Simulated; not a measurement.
# Simulated STM of Ir(110)-(2x1)-S added row, part 2 of 4

What would an STM show on Ir(110)-(2x1)-S added row at several biases?

Plane-wave DFT, LDA, built-in PAW (the session's first sound run).

So far, work function, upper face (eV): step 2 (relaxing the slab) 5.12.

## (3) Band densities for the images

This step: plane-wave DFT, LDA, built-in PAW; Tersoff-Hamann images.

In the Tersoff-Hamann model the current follows the density of the states between the Fermi level and the bias, at the tip's place. That density is a faint tail, so the mesh is dense, empty bands are added and converged tightly, and narrow windows give the spectrum.

The input, input.yaml:

```yaml
crystal:
  lattice:
    - [3.84, 0.0, 0.0]
    - [0.0, 5.4305800795, 0.0]
    - [0.0, 0.0, 23.3305800795]
  atoms:
    - { symbol: Ir, position: [0.0, 0.0, 0.3643287038] }
    - { symbol: Ir, position: [0.0, 0.5, 0.3643287038] }
    - { symbol: Ir, position: [0.5, 0.25, 0.4225203568] }
    - { symbol: Ir, position: [0.5, 0.75, 0.4225203568] }
    - { symbol: Ir, position: [0.0, 0.0, 0.4763626019] }
    - { symbol: Ir, position: [0.0, 0.5, 0.4771210445] }
    - { symbol: Ir, position: [0.5, 0.254917185, 0.5341939409] }
    - { symbol: Ir, position: [0.5, 0.745082815, 0.5341939409] }
    - { symbol: Ir, position: [0.0, 0.0, 0.5867262863] }
    - { symbol: S, position: [0.5, 0.0, 0.6307941408] }
kpoints:
  mp_grid: { grid: [16, 12, 1] }
hamiltonian:
  xc: lda
scf:
  occupations: { method: fermi_dirac, width: 0.05 }
  convergence: { dr2_threshold: 1.0e-09 }
  n_extra_bands: 22
efield:
  axis: 3
  dipole_correction: true
  ramp_position: 0.97
  ramp_width: 0.06
output:
  band_densities:
    - { e_range: [-0.2, 0] }
    - { e_range: [-0.7, 0] }
    - { e_range: [-1.5, 0] }
    - { e_range: [0, 0.2] }
    - { e_range: [0, 0.7] }
    - { e_range: [0, 1.5] }
    - { e_range: [-2.0, -1.8] }
    - { e_range: [-1.8, -1.6] }
    - { e_range: [-1.6, -1.4] }
    - { e_range: [-1.4, -1.2] }
    - { e_range: [-1.2, -1.0] }
    - { e_range: [-1.0, -0.8] }
    - { e_range: [-0.8, -0.6] }
    - { e_range: [-0.6, -0.4] }
    - { e_range: [-0.4, -0.2] }
    - { e_range: [0.2, 0.4] }
    - { e_range: [0.4, 0.6] }
    - { e_range: [0.6, 0.8] }
    - { e_range: [0.8, 1.0] }
    - { e_range: [1.0, 1.2] }
    - { e_range: [1.2, 1.4] }
    - { e_range: [1.4, 1.6] }
    - { e_range: [1.6, 1.8] }
    - { e_range: [1.8, 2.0] }
  band_residual_tolerance: 0.0001
  dos: { projected: true, e_range: [-5, 4] }
  write_potential: true
  write_density: true
  volumetric_format: npy
```

The run is started by

```sh
$ dft run input.yaml --threads 4 --pin off --max-ram 6144MiB --backend cpu --events-out ev --progress --plain --runs-dir out
```

Numbers of over 12 decimals in the logs are rounded to 6 here.

The program printed:

```text
[...]
Crystal: 10 atoms, lattice volume = 486.523 Å³
Basis set: ecut = 420 eV, 9491 PW (Γ)
Bands: 102, of which v1, the nominal top of the filled ones, is band 80 counted from 1 (79 counted from 0)
Symmetry: 4 space group operations
[...]
k-points: 63 of 192
[...]
SCF iter   1: F=—  HF=-105832.643608 eV  |F-HF|=—  |Δ(HF+E_count)|=         —  Δρ=8.24e-3  dr2=1.19e0  ethr=1.77e-3  p=0.050 e·Å  D=1.85e-2 V/Å  ΔV_dip=-0.43 eV  dr2_dipole=2.46e-1  V_vac-E_F(+/−)=4.75/5.18 eV  ⟨swp⟩=8.0  Hψ=29240  notcnv=0  defer=257
[...]
SCF iter  11: F=-105832.573396 eV  HF=-105832.573396 eV  |F-HF|=1.40e-9  |Δ(HF+E_count)|=   1.03e-8  Δρ=2.80e-7  dr2=8.97e-10  ethr=1.00e-12  p=0.024 e·Å  D=8.75e-3 V/Å  ΔV_dip=-0.20 eV  dr2_dipole=9.38e-11  V_vac-E_F(+/−)=5.11/5.31 eV  ⟨swp⟩=20.9  Hψ=29169  notcnv=0
SCF 1 converged in 11 iterations: F = -105832.573396 eV  dr2 = 8.97e-10
[...]
SCF converged after 11 iterations
Free energy (F): -105832.573396 eV
[...]
Internal energy: -105832.467306 eV  (E = F + TS)
E sigma→0 (E₀):  -105832.520351 eV
Entropy (-TS):   -0.106090 eV (-10.609 meV/atom)
Fermi energy:    3.237184 eV
Dipole field:    D = 0.008744 V/Å  (p = 0.023510 e·Å, saw-weighted, corrected)
Work function:   Φ+ = 5.1059 eV   Φ− = 5.3099 eV
[...]
--- Band table (eV; the first three rows and the last of 63) ---
  k-point 0: bands = [... 76 lower, 3.0941, 3.4610, 3.5858, 3.6110, 3.8240, 4.0195, 4.1140, 4.1536, ... 18 higher]
  k-point 1: bands = [... 76 lower, 3.1126, 3.4423, 3.5542, 3.6819, 3.7602, 3.9890, 4.0064, 4.2142, ... 18 higher]
  k-point 2: bands = [... 76 lower, 3.1326, 3.3552, 3.5031, 3.5718, 3.7712, 3.7942, 3.9073, 4.2073, ... 18 higher]
  k-point 62: bands = [... 76 lower, 2.2225, 2.3787, 2.7721, 2.8739, 3.0240, 3.1896, 3.3532, 3.4361, ... 18 higher]
--- Band densities, each state counted as filled ---
  window                                       electrons  max residual (eV)  cut levels
  e_range: [-0.2, 0]                            2.520833             5.1e-6           0
  e_range: [-0.7, 0]                            7.812500             5.1e-6           0
  e_range: [-1.5, 0]                           17.250000             5.1e-6           0
  e_range: [0, 0.2]                             2.697917             4.9e-5           0
  e_range: [0, 0.7]                             8.614583             5.0e-5           0
  e_range: [0, 1.5]                            16.260417             5.0e-5           0
  e_range: [-2, -1.8]                           2.666667             2.8e-6           0
  e_range: [-1.8, -1.6]                         2.177083             2.8e-6           0
  e_range: [-1.6, -1.4]                         2.354167             2.6e-6           0
  e_range: [-1.4, -1.2]                         2.562500             2.6e-6           0
  e_range: [-1.2, -1]                           2.583333             2.4e-6           0
  e_range: [-1, -0.8]                           2.166667             2.7e-6           0
  e_range: [-0.8, -0.6]                         2.260417             2.4e-6           0
  e_range: [-0.6, -0.4]                         2.072917             2.7e-6           0
  e_range: [-0.4, -0.2]                         2.197917             2.9e-6           0
  e_range: [0.2, 0.4]                           2.020833             5.0e-5           0
  e_range: [0.4, 0.6]                           2.343750             4.6e-5           0
  e_range: [0.6, 0.8]                           2.864583             3.3e-5           0
  e_range: [0.8, 1]                             2.770833             3.5e-5           0
  e_range: [1, 1.2]                             1.875000             3.2e-5           0
  e_range: [1.2, 1.4]                           1.125000             3.4e-5           0
  e_range: [1.4, 1.6]                           0.937500             3.5e-5           0
  e_range: [1.6, 1.8]                           0.343750             2.7e-5           0
  e_range: [1.8, 2]                             0.708333             3.0e-5           0
```

Run time: 56 s. Hardware: 4 threads of Intel Xeon 6975P-C (Granite Rapids), shared host; peak memory 3.5 GiB.

This step gave:

```yaml
energy_at_zero_smearing: -105832.5204 eV
work_function_upper_face: 5.106 eV
work_function_lower_face: 5.310 eV
dipole_along_the_normal: 0.02351 e·Å
decay_constant_at_minus_0p2_v: 1.388 Å⁻¹
decay_constant_at_minus_0p7_v: 1.384 Å⁻¹
decay_constant_at_minus_1p5_v: 1.401 Å⁻¹
decay_constant_at_plus_0p2_v: 1.356 Å⁻¹
decay_constant_at_plus_0p7_v: 1.292 Å⁻¹
decay_constant_at_plus_1p5_v: 1.205 Å⁻¹
step_between_the_vacuum_levels: -0.2040 eV
```

Tip height over the top atom over a1 and a2. Constant current at the density 4.316e-06 e/Å^3, sample bias +0.2 V.

Values in Å, 12 rows by 16 columns, each cell a mean:
```
2.89 2.93 3.02 3.12 3.21 3.28 3.33 3.36 3.36 3.35 3.31 3.25 3.17 3.07 2.98 2.91
2.83 2.87 2.95 3.05 3.14 3.21 3.26 3.29 3.29 3.28 3.24 3.18 3.10 3.01 2.92 2.85
2.71 2.75 2.83 2.93 3.02 3.09 3.14 3.17 3.17 3.16 3.12 3.06 2.98 2.89 2.80 2.73
2.51 2.55 2.62 2.72 2.80 2.87 2.93 2.96 2.96 2.95 2.91 2.85 2.77 2.67 2.59 2.53
2.27 2.30 2.37 2.46 2.54 2.62 2.67 2.70 2.71 2.69 2.65 2.59 2.51 2.42 2.34 2.29
2.09 2.12 2.17 2.25 2.33 2.41 2.46 2.49 2.50 2.48 2.44 2.38 2.30 2.22 2.15 2.10
2.18 2.21 2.27 2.36 2.45 2.52 2.57 2.61 2.61 2.60 2.55 2.49 2.41 2.32 2.25 2.20
2.42 2.46 2.53 2.62 2.71 2.78 2.84 2.87 2.87 2.86 2.82 2.75 2.68 2.58 2.50 2.44
2.63 2.67 2.75 2.85 2.93 3.00 3.06 3.08 3.09 3.08 3.04 2.98 2.90 2.80 2.72 2.65
2.79 2.83 2.91 3.01 3.10 3.17 3.22 3.25 3.26 3.24 3.20 3.14 3.07 2.97 2.88 2.81
2.87 2.91 3.00 3.10 3.19 3.25 3.31 3.33 3.34 3.33 3.29 3.23 3.15 3.05 2.96 2.89
2.90 2.95 3.03 3.13 3.22 3.29 3.34 3.37 3.38 3.36 3.32 3.27 3.19 3.09 3.00 2.92
```
Columns: a1 from 0 to 0.963; rows upwards: a2 from 0 to 0.95.

Tip height over the top atom over a1 and a2. Constant current at the density 4.500e-07 e/Å^3, sample bias +0.7 V.

Values in Å, 12 rows by 16 columns, each cell a mean:
```
4.41 4.44 4.49 4.56 4.61 4.66 4.70 4.72 4.72 4.71 4.68 4.64 4.59 4.53 4.47 4.42
4.38 4.41 4.46 4.52 4.58 4.63 4.67 4.69 4.69 4.68 4.65 4.61 4.56 4.49 4.44 4.39
4.32 4.35 4.40 4.47 4.53 4.58 4.61 4.63 4.64 4.63 4.60 4.56 4.51 4.44 4.38 4.34
4.24 4.27 4.32 4.39 4.44 4.49 4.53 4.55 4.55 4.54 4.51 4.47 4.42 4.36 4.30 4.25
4.17 4.19 4.24 4.31 4.37 4.41 4.45 4.47 4.48 4.46 4.44 4.40 4.35 4.28 4.22 4.18
4.12 4.15 4.20 4.26 4.32 4.37 4.40 4.42 4.43 4.42 4.39 4.35 4.30 4.23 4.18 4.13
4.14 4.17 4.22 4.28 4.34 4.39 4.43 4.45 4.45 4.44 4.41 4.37 4.32 4.26 4.20 4.16
4.21 4.24 4.29 4.36 4.41 4.46 4.50 4.52 4.52 4.51 4.48 4.44 4.39 4.33 4.27 4.22
4.29 4.32 4.37 4.44 4.49 4.54 4.58 4.60 4.60 4.59 4.56 4.52 4.47 4.41 4.35 4.30
4.36 4.39 4.44 4.51 4.57 4.61 4.65 4.67 4.67 4.66 4.64 4.60 4.54 4.48 4.42 4.37
4.40 4.43 4.48 4.55 4.60 4.65 4.69 4.71 4.71 4.70 4.67 4.63 4.58 4.52 4.46 4.41
4.42 4.44 4.50 4.56 4.62 4.67 4.70 4.72 4.73 4.72 4.69 4.65 4.60 4.53 4.47 4.43
```
Columns: a1 from 0 to 0.963; rows upwards: a2 from 0 to 0.95.

Tip height over the top atom over a1 and a2. Constant current at the density 1.506e-06 e/Å^3, sample bias +1.5 V.

Values in Å, 12 rows by 16 columns, each cell a mean:
```
4.52 4.54 4.57 4.62 4.66 4.69 4.72 4.74 4.74 4.73 4.71 4.68 4.64 4.60 4.56 4.53
4.47 4.49 4.52 4.57 4.61 4.64 4.67 4.69 4.69 4.68 4.66 4.63 4.59 4.55 4.51 4.48
4.38 4.40 4.43 4.48 4.53 4.56 4.59 4.61 4.61 4.61 4.58 4.55 4.51 4.46 4.42 4.39
4.25 4.27 4.30 4.35 4.40 4.44 4.47 4.49 4.49 4.48 4.46 4.43 4.38 4.33 4.29 4.25
4.12 4.14 4.18 4.23 4.28 4.32 4.36 4.37 4.38 4.37 4.34 4.31 4.27 4.21 4.16 4.13
4.04 4.06 4.10 4.16 4.21 4.25 4.28 4.30 4.31 4.30 4.27 4.24 4.19 4.13 4.09 4.05
4.08 4.10 4.14 4.20 4.25 4.29 4.32 4.34 4.34 4.33 4.31 4.27 4.23 4.17 4.12 4.09
4.20 4.22 4.26 4.31 4.36 4.40 4.43 4.44 4.45 4.44 4.42 4.38 4.34 4.28 4.24 4.21
4.32 4.34 4.38 4.43 4.48 4.51 4.54 4.56 4.56 4.55 4.53 4.50 4.46 4.41 4.36 4.33
4.44 4.46 4.49 4.54 4.58 4.62 4.65 4.66 4.67 4.66 4.64 4.61 4.57 4.52 4.48 4.45
4.51 4.52 4.56 4.60 4.64 4.68 4.71 4.72 4.72 4.72 4.70 4.67 4.63 4.58 4.54 4.51
4.54 4.55 4.58 4.63 4.67 4.70 4.73 4.75 4.75 4.74 4.72 4.69 4.65 4.61 4.57 4.54
```
Columns: a1 from 0 to 0.963; rows upwards: a2 from 0 to 0.95.

Tip height over the top atom over a1 and a2. Constant current at the density 4.685e-08 e/Å^3, sample bias -0.2 V.

Ten even steps from '_' (4.00 Å) to '@' (4.76 Å):
```
******######%%%%@@@@@@@@@@@@@@@@@@@@@@@@%%%%######****
********####%%%%%%@@@@@@@@@@@@@@@@@@@@%%%%%%####******
++++******######%%%%%%@@@@@@@@@@@@%%%%%%######******++
++++++++******####%%%%%%%%%%%%%%%%%%%%####******++++++
========++++******####################******++++======
--------====++++**********####**********++++====------
::::::::----====++++++++++****++++++++++====----::::::
........::::----==========++++==========----::::......
______......::::------============------::::......____
________....::::::--------====--------::::::....______
______......::::------============------::::......____
........::::----==========++++==========----::::......
::::::::----====++++++++++****++++++++++====----::::::
--------====++++**********####**********++++====------
========++++******####################******++++======
++++++++******####%%%%%%%%%%%%%%%%%%%%####******++++++
++++******######%%%%%%@@@@@@@@@@@@%%%%%%######******++
********####%%%%%%@@@@@@@@@@@@@@@@@@@@%%%%%%####******
******######%%%%@@@@@@@@@@@@@@@@@@@@@@@@%%%%######****
******######%%%%@@@@@@@@@@@@@@@@@@@@@@@@%%%%######****
```
Columns: a1 from 0 to 0.963; rows upwards: a2 from 0 to 0.95.

Density over a1 and a2. Constant height 4.5 Å over the top atom, sample bias +0.2 V.

Ten even steps from '0' (0.19 × 1e-7 e/Å³) to '9' (1.60 × 1e-7 e/Å³):
```
333445667889999998876654433
333445566788899888766554433
233334556677788777665543333
222233445566666666554433222
112222334445555554443322221
111112223333444433332221111
000111112222233222221111100
000000111111222211111100000
000000001111111111110000000
000000000111111111100000000
000000001111111111110000000
000000111111222211111100000
000111112222233222221111100
111112223333444433332221111
112222334445555554443322221
222233445566666666554433222
233334556677788777665543333
333445566788899888766554433
333445667889999998876654433
334445667889999998876654443
```
Columns: a1 from 0 to 0.963; rows upwards: a2 from 0 to 0.95.

Table of local density of states 4 A over the top atom by energy, zero at the Fermi level; values in e/(Å³ eV):

| energy (eV) | mean over the cell | over S (atom 10) | over Ir (atom 9) |
| --- | --- | --- | --- |
| -1.90 | 5.8e-7 | 1.5e-6 | 4.2e-7 |
| -1.70 | 8.4e-7 | 2.5e-6 | 7.5e-7 |
| -1.50 | 8.6e-7 | 2.5e-6 | 8.1e-7 |
| -1.30 | 9.7e-7 | 2.7e-6 | 8.9e-7 |
| -1.10 | 1.2e-6 | 3.0e-6 | 1.4e-6 |
| -0.90 | 1.8e-6 | 4.6e-6 | 2.6e-6 |
| -0.70 | 2.4e-6 | 6.1e-6 | 3.1e-6 |
| -0.50 | 1.0e-6 | 2.8e-6 | 9.9e-7 |
| -0.30 | 7.2e-7 | 1.9e-6 | 6.1e-7 |
| -0.10 | 9.3e-7 | 2.2e-6 | 9.2e-7 |
| 0.10 | 1.4e-6 | 3.4e-6 | 1.3e-6 |
| 0.30 | 1.6e-6 | 4.0e-6 | 1.3e-6 |
| 0.50 | 2.5e-6 | 4.8e-6 | 1.5e-6 |
| 0.70 | 3.4e-6 | 6.6e-6 | 2.4e-6 |
| 0.90 | 6.2e-6 | 1.4e-5 | 5.7e-6 |
| 1.10 | 6.7e-6 | 1.6e-5 | 8.8e-6 |
| 1.30 | 2.0e-6 | 3.6e-6 | 2.3e-6 |
| 1.50 | 1.6e-6 | 2.2e-6 | 1.6e-6 |
| 1.70 | 4.4e-7 | 7.5e-7 | 5.1e-7 |
| 1.90 | 4.1e-6 | 8.1e-6 | 5.5e-6 |

States from -0.7 to 0 eV. The planar mean of the window's density by height over the top atom:

| height over the top atom (Å) | planar mean of the window's density (e/Å³) |
| --- | --- |
| 1.50 | 7.9e-4 |
| 1.75 | 4.0e-4 |
| 2.00 | 2.0e-4 |
| 2.25 | 9.8e-5 |
| 2.50 | 4.8e-5 |
| 2.75 | 2.4e-5 |
| 3.00 | 1.2e-5 |
| 3.25 | 5.8e-6 |
| 3.50 | 2.9e-6 |
| 3.75 | 1.4e-6 |
| 4.00 | 7.1e-7 |
| 4.25 | 3.6e-7 |
| 4.50 | 1.8e-7 |
| 4.75 | 9.1e-8 |
| 5.00 | 4.6e-8 |
| 5.25 | 2.4e-8 |
| 5.50 | 1.2e-8 |
| 5.75 | 6.2e-9 |
| 6.00 | 3.2e-9 |
| 6.25 | 1.7e-9 |
| 6.50 | 8.7e-10 |
| 6.75 | 4.6e-10 |
| 7.00 | 2.5e-10 |

Projected DOS per atom over height of the atomic layer and energy from the Fermi level. Layers: Ir2 Ir2 Ir2 Ir2 Ir S from below.

Ten even steps from '_' (0.14 states/eV) to '@' (2.10 states/eV), each cell a mean:
```
____________
____________
____________
__..__......
__..__......
____________
..::::::::..
++****++==::
****++==--::
@@++++++::..
%%==--++::__
%%----**==__
##====++##..
##====++%%..
@@--==++##..
**::--==**__
++----==++..
%%%%**%%##::
##******--..
++++++++--..
++++====----
--++--==--::
```
Columns: height of the atomic layer (Å) from 8.5 to 14.7 (not evenly spaced); rows upwards: energy from the Fermi level (eV) from -4.97 to 3.92.

Band density in the cb plane at fractional x = 0.500, with atoms of Ir and S within 0.2 Å of it.

Ten steps, logarithmic in the rise over the least value, from '0' (0.00 Å⁻³) to '9' (0.12 Å⁻³), each cell a mean:
```
00112222455431134453223455320000000000000000
00112224678863367786423554310000000000000000
00011235788984489898533333210000000000000000
00011236898974479998643221100000000000000000
00011236898863379888642110000000000000000000
00111224666642256666431000000000000000000000
00112212344321123333221000000000000000000000
00111222455431135444321000000000000000000000
00111235788752368777632100000000000000000000
00011236998873478899742211000000000000000000
00011236889984489988643322100000000000000000
00111234788984479897433443210000000000000000
00112223567652245665323555310000000000000000
00122222344321123432123135320000000000000000
```
Columns run along c (16.0 Å, from fractional 0.27 to 0.95 of the cell), rows up along b (5.4 Å). Atoms in or near the plane, at fractional coordinates: Ir at (0.42, 0.25), Ir at (0.42, 0.75), Ir at (0.53, 0.25), Ir at (0.53, 0.75), S at (0.63, 0.00).

Band density in the cb plane at fractional x = 0.500, with atoms of Ir and S within 0.2 Å of it.

Values in Å⁻³, 8 rows by 16 columns, each cell a mean:
```
0.00 0.01 0.01 0.07 0.05 0.03 0.09 0.02 0.03 0.03 0.00 0.00 0.00 0.00 0.00 0.00
0.00 0.01 0.03 0.18 0.16 0.10 0.26 0.06 0.02 0.01 0.00 0.00 0.00 0.00 0.00 0.00
0.00 0.00 0.03 0.21 0.09 0.10 0.23 0.07 0.00 0.00 0.00 0.00 0.00 0.00 0.00 0.00
0.00 0.01 0.01 0.04 0.02 0.02 0.05 0.02 0.00 0.00 0.00 0.00 0.00 0.00 0.00 0.00
0.00 0.01 0.01 0.08 0.03 0.04 0.09 0.03 0.00 0.00 0.00 0.00 0.00 0.00 0.00 0.00
0.00 0.00 0.04 0.22 0.12 0.10 0.25 0.07 0.01 0.00 0.00 0.00 0.00 0.00 0.00 0.00
0.00 0.01 0.03 0.16 0.14 0.09 0.24 0.05 0.02 0.01 0.00 0.00 0.00 0.00 0.00 0.00
0.00 0.01 0.01 0.04 0.02 0.01 0.05 0.01 0.02 0.03 0.00 0.00 0.00 0.00 0.00 0.00
```
Columns run along c (16.0 Å, from fractional 0.27 to 0.95 of the cell), rows up along b (5.4 Å). Atoms in or near the plane, at fractional coordinates: Ir at (0.42, 0.25), Ir at (0.42, 0.75), Ir at (0.53, 0.25), Ir at (0.53, 0.75), S at (0.63, 0.00).

Band density in the cb plane at fractional x = 0.500, with atoms of Ir and S within 0.2 Å of it.

Values in Å⁻³, 8 rows by 16 columns, each cell a mean:
```
0.00 0.01 0.03 0.14 0.09 0.05 0.20 0.06 0.06 0.07 0.01 0.00 0.00 0.00 0.00 0.00
0.00 0.01 0.07 0.37 0.27 0.21 0.55 0.15 0.03 0.02 0.00 0.00 0.00 0.00 0.00 0.00
0.00 0.01 0.06 0.38 0.22 0.23 0.49 0.14 0.01 0.00 0.00 0.00 0.00 0.00 0.00 0.00
0.00 0.01 0.02 0.08 0.04 0.05 0.10 0.05 0.01 0.00 0.00 0.00 0.00 0.00 0.00 0.00
0.00 0.01 0.03 0.15 0.08 0.10 0.20 0.07 0.01 0.00 0.00 0.00 0.00 0.00 0.00 0.00
0.00 0.01 0.07 0.40 0.25 0.24 0.53 0.15 0.01 0.00 0.00 0.00 0.00 0.00 0.00 0.00
0.00 0.01 0.06 0.34 0.25 0.18 0.51 0.13 0.04 0.03 0.00 0.00 0.00 0.00 0.00 0.00
0.00 0.02 0.02 0.08 0.05 0.03 0.11 0.04 0.05 0.09 0.01 0.00 0.00 0.00 0.00 0.00
```
Columns run along c (16.0 Å, from fractional 0.27 to 0.95 of the cell), rows up along b (5.4 Å). Atoms in or near the plane, at fractional coordinates: Ir at (0.42, 0.25), Ir at (0.42, 0.75), Ir at (0.53, 0.25), Ir at (0.53, 0.75), S at (0.63, 0.00).

By hand: a state at energy E under a flat barrier decays with κ = 0.512 √(barrier in eV) Å⁻¹. For the window at +0.2 V the mean barrier is 5.11 − (+0.10) = 5.01 eV, so κ = 1.15 Å⁻¹ for states at the zone centre; the fit gives 1.36 Å⁻¹. It is larger, as for states with momentum along the surface, which decay faster.

Over the biases and setpoints the corrugation runs from 0.62 to 1.5 Å.

(Continued in part 3 of 4.)

[Logs are printed without paths, hosts, clocks, repeated set-up lines and the standing remarks that a program may print on its own settings, such as how far it seeks lower states.]

[Hosts, paths, dates, database ids (printed as entryN), source tags and the programs' standing remarks are cut or masked in the printed files.]
